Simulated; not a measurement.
# Band gap of ZrSeS (1T monolayer (Janus)) from density functionals to GW, part 2 of 2

What gap does each level of theory give for ZrSeS (1T monolayer (Janus)), and in what time?

Density functionals, hybrids and G0W0, plane waves, PAW. Known limits of the many-body steps: finite bands, screening cutoff and k mesh; no spin-orbit coupling in G0W0; screening cutoff under 40 eV in some runs; crude mesh.

So far. Step 6 (PBE0 on the 6×6×1 mesh): Over mesh and listed points the gap is 2.130 eV, from k = Γ to k = (0.500, 0.000, 0.000). The least direct gap found is 2.720 eV, at k = Γ. PBE0 against HSE06: 2.130 − 1.468 = +0.662 eV, with the same mesh, files and cutoff, and both edges at the same k points. Step 7 (G0W0@PBE, 6×6×1 mesh, 688 empty bands, screening to 90 …): Over 5 of 7 irreducible mesh points the G0W0 gap is 1.723 eV, from k = Γ to k = (0.000, -0.500, 0.000).

In doubt: masses and optical values from hybrid runs of this build are listed as unsure (step 8), which bears on the screening that GW takes from such a start.

**8. G0W0@HSE06, 6×6×1 mesh, 320 empty bands, screening to 54 eV, PAW set soft_1 files**

This step: G0W0 on HSE06, plane waves, PAW; PAW set soft_1.

input.yaml reads:

```yaml
crystal:
  lattice:
    - [3.7477856942, 0.0, 0.0]
    - [-1.8738928471, 3.2456776191, 0.0]
    - [0.0, 0.0, 29.2]
  atoms:
    - { symbol: Zr, position: [0.0, 0.0, 0.504270718] }
    - { symbol: S, position: [0.3333333333, 0.6666666667, 0.551681759] }
    - { symbol: Se, position: [0.6666666667, 0.3333333333, 0.448318241] }
  periodic: [true, true, false]
kpoints:
  mp_grid: { grid: [6, 6, 1] }
hamiltonian:
  xc: hse06
  pseudopotentials: { kind: paw, paw: { folder: soft_1 } }
scf:
  occupations: { method: fixed }
gw:
  n_empty_bands: 320
  ecut_chi: 54.0
  qp_bands: [v2, c2]
  qp_kpoints: band_edges
  screening: { model: contour_deformation }
```

Command:

```bash
$ dft run input.yaml --threads 4 --pin off --max-ram 17510MiB --backend cpu --events-out ev --progress --plain --runs-dir out
```

Numbers of over 12 decimals in the logs are rounded to 6 here.

Output:

```text
[...]
Crystal: 3 atoms, lattice volume = 355.192 Å³
Basis set: ecut = 420 eV, 6973 PW (Γ)
Bands: 21, of which v1, the nominal top of the filled ones, is band 17 counted from 1 (16 counted from 0)
Symmetry: 6 space group operations
[...]
k-points: 7 of 36 (time reversal used)
[...]
1    18     -4.3988    -9.7972    -4.1174   -14.5116  0.7495    -3.7905    -3.8019  root
     1    19     -3.6042   -10.4317    -4.4416   -15.4775  0.7346    -2.9859    -3.0000  root
[...]
6    16     -8.6020   -17.4732     2.1238   -15.3093  0.7186    -8.6422    -8.6421  root
     6    17     -8.5822   -17.3994     2.3588   -14.9467  0.7244    -8.6764    -8.6761  root
     6    18     -3.5900    -9.5122    -4.7708   -14.8359  0.7366    -3.0259    -3.0372  root
     6    19     -3.0407   -10.3370    -4.6324   -15.5627  0.7263    -2.4321    -2.4474  root
[key lines of the parts left out:]
Free energy (F): -10564.008618 eV
Fermi energy:    -6.446080 eV
```

Run time: 6.7 min. Hardware: 4 threads of Arm Neoverse V1, shared host; peak memory 5.1 GiB.

This step gave:

| Item | Value |
| --- | --- |
| bands summed | 337 |
| plane waves in the screening matrix | 311 |
| G0W0 gap over the corrected points | 2.072 eV |
| k of the valence top | 0, 0, 0 |
| k of the conduction bottom | 0, -0.5, 0 |
| starting gap on the mesh | 1.468 eV |
| Z at the valence top | 0.7581 |
| Z at the conduction bottom | 0.7553 |
| least direct G0W0 gap over the corrected points | 2.706 eV |

Over 6 of 7 irreducible mesh points the G0W0 gap is 2.072 eV, from k = Γ to k = (0.000, -0.500, 0.000). The HSE06 gap of this run on the mesh is 1.468 eV. The two states that bound the G0W0 gap lie that far apart at the start, so the correction of the gap is 2.072 − 1.468 = +0.604 eV. G0W0@HSE06 against G0W0@PBE with 337 bands (a further run, in the table below): 2.072 − 1.630 = +0.442 eV, with the same mesh, files and cutoffs, and both edges at the same k points.

**9. The ladder**

Each gap is the least one over the points named; times are wall times on shared hosts, not benchmarks. A G0W0 time includes the run's own self-consistent start. Runs with listed points see these and the mesh alone, so an edge that moves elsewhere is missed. Rows marked * are further runs, not shown as steps, whose inputs differ from the G0W0 step on the same start in the columns given; solver thresholds can differ too. Symmetry makes (0.500, 0.000, 0.000) and (0.000, -0.500, 0.000) one point.

| level | mesh | files, cutoff | bands summed, screening | points | gap (eV) | valence top | conduction bottom | least direct gap (eV) | time |
| --- | --- | --- | --- | --- | --- | --- | --- | --- | --- |
| PBE | 6×6×1 | soft_1 PAW, 420 eV | - | mesh and path | 0.751 | Γ | (0.500, 0.000, 0.000) | 1.256 | 5.2 s |
| PBE+SOC | 9×9×1 | soft_1 PAW, 420 eV | - | mesh and path | 0.649 | Γ | (0.500, 0.000, 0.000) | 1.153 | 42 s |
| r2SCAN | 9×9×1 | soft_1 PAW, 500 eV | - | mesh and listed points | 1.070 | Γ | (0.500, 0.000, 0.000) | 1.574 | 11 s |
| HSE06 | 6×6×1 | soft_1 PAW, 420 eV | - | mesh and listed points | 1.468 | Γ | (0.500, 0.000, 0.000) | 2.062 | 87 s |
| PBE0 | 6×6×1 | soft_1 PAW, 420 eV | - | mesh and listed points | 2.130 | Γ | (0.500, 0.000, 0.000) | 2.720 | 87 s |
| G0W0@PBE* | 6×6×1 | soft_1 PAW, 420 eV | 130, 27 eV | 5 of 7 irreducible mesh points | 1.614 | Γ | (0.000, -0.500, 0.000) | 2.260 | 30 s |
| G0W0@PBE* | 6×6×1 | soft_1 PAW, 420 eV | 337, 54 eV | 5 of 7 irreducible mesh points | 1.630 | Γ | (0.000, -0.500, 0.000) | 2.255 | 2.3 min |
| G0W0@PBE | 6×6×1 | soft_1 PAW, 420 eV | 705, 90 eV | 5 of 7 irreducible mesh points | 1.723 | Γ | (0.000, -0.500, 0.000) | 2.337 | 11 min |
| G0W0@PBE* | 9×9×1 | soft_1 PAW, 420 eV | 337, 54 eV | 9 of 12 irreducible mesh points | 1.741 | Γ | (0.000, 0.444, 0.000) | 2.341 | 8.2 min |
| G0W0@PBE* | 3×3×1 | soft_1 PAW, 420 eV | 337, 54 eV | all 3 irreducible mesh points | 1.367 | Γ | (0.000, 0.333, 0.000) | 1.847 | 36 s |
| G0W0@HSE06 | 6×6×1 | soft_1 PAW, 420 eV | 337, 54 eV | 6 of 7 irreducible mesh points | 2.072 | Γ | (0.000, -0.500, 0.000) | 2.706 | 6.7 min |

**10. Outcome**

```json
{"PBE, over mesh and path": "0.751 eV", "PBE+SOC, over mesh and path": "0.649 eV", "r2SCAN, over mesh and listed points": "1.070 eV", "HSE06, over mesh and listed points": "1.468 eV", "PBE0, over mesh and listed points": "2.130 eV", "G0W0@PBE (705 bands, 6×6×1), over 5 of 7 irreducible mesh points": "1.723 eV", "G0W0@HSE06, over 6 of 7 irreducible mesh points": "2.072 eV", "known limits": "finite bands, screening cutoff and k mesh; no spin-orbit coupling in G0W0; screening cutoff under 40 eV in some runs; crude mesh"}
```

**Reading.** The rows run from 0.649 eV (PBE+SOC) to 2.130 eV (PBE0). They differ in mesh, plane-wave cutoff, bands and screening cutoff of G0W0 and the points over which the gap was sought as well as in level, so only pairs that share these are like for like. HSE06 against PBE: 1.468 − 0.751 = +0.717 eV, with the same mesh, files and cutoff, and both edges at the same k points. PBE0 against HSE06: 2.130 − 1.468 = +0.662 eV, with the same mesh, files and cutoff, and both edges at the same k points. G0W0@HSE06 against G0W0@PBE with 337 bands: 2.072 − 1.630 = +0.442 eV, with the same mesh, files and cutoffs, and both edges at the same k points. G0W0@PBE (705 bands, 6×6×1) moves the gap of its own start on the mesh by 1.723 − 0.751 = +0.972 eV, between the same two levels. Both edges that PBE shows over mesh and path lie at k points where levels were corrected. Levels at other points were not corrected, so a lower G0W0 gap elsewhere in the zone is not ruled out. G0W0@HSE06 moves the gap of its own start on the mesh by 2.072 − 1.468 = +0.604 eV, between the same two levels. Both edges that HSE06 shows over mesh and listed points lie at k points where levels were corrected. Levels at other points were not corrected, so a lower G0W0 gap elsewhere in the zone is not ruled out. What spin-orbit coupling does to the G0W0 levels was not computed, so no sum with the G0W0 gap is formed. For G0W0@PBE: from 130 bands and 27 eV to 705 bands and 90 eV the gap moves by 1.723 − 1.614 = +0.109 eV (rung by rung 1.614, 1.630, 1.723 eV); bands and screening cutoff rise together, so their parts are not told apart. A line in one over the bands through the two highest rungs gives 1.723 + (1.723 − 1.630) × 337 / (705 − 337) = 1.808 eV, and through the pair below 1.630 + (1.630 − 1.614) × 130 / (337 − 130) = 1.640 eV. The two differ by 0.168 eV, not under the 0.030 eV asked, so the law does not hold well over these rungs and the limit is not known. The other G0W0 rows are shown at one basis each (337 bands), so their distance from the limit is not known here. With the 9×9×1 mesh in place of the 6×6×1 mesh and all else as in the G0W0@PBE row with 337 bands, the gap differs by 1.741 − 1.630 = +0.111 eV, and that of the start by 0.780 − 0.751 = +0.029 eV; an edge lies at another k point, so this need not be the shift of one pair of states. With the 3×3×1 mesh in place of the 6×6×1 mesh and all else as in the G0W0@PBE row with 337 bands, the gap differs by 1.367 − 1.630 = −0.263 eV, and that of the start by 0.828 − 0.751 = +0.077 eV; an edge lies at another k point, so this need not be the shift of one pair of states. The G0W0 runs are scalar-relativistic. G0W0 is shown with one set of atomic data (soft_1 PAW), so the error from the files is not known here. A screening cutoff under 40 eV is crude: G0W0@PBE with 130 bands at 27 eV. The 3×3×1 mesh is crude for this cell: the images of its supercell lie only 11 Å apart. Failed or unusable runs of this series, left out of the table: G0W0@PBE (6×6×1 mesh, soft_1 PAW files, 420 eV, 1265 empty bands) reached its time limit after 25 min.

[Paths, hosts, dates, memory and timing lines, banners, echoed tables and standing remarks are left out of the program output.]

[Logs are printed without paths, hosts, clocks, repeated set-up lines and the standing remarks that a program may print on its own settings, such as how far it seeks lower states.]

[Runs of the session that timed out or met a known fault of the program may be left out.]

[Cells called generated may have been cut or substituted from an entry of the Crystallography Open Database or the Materials Project.]

[Hosts, paths, dates, database ids (printed as entryN), source tags and the programs' standing remarks are cut or masked in the printed files.]
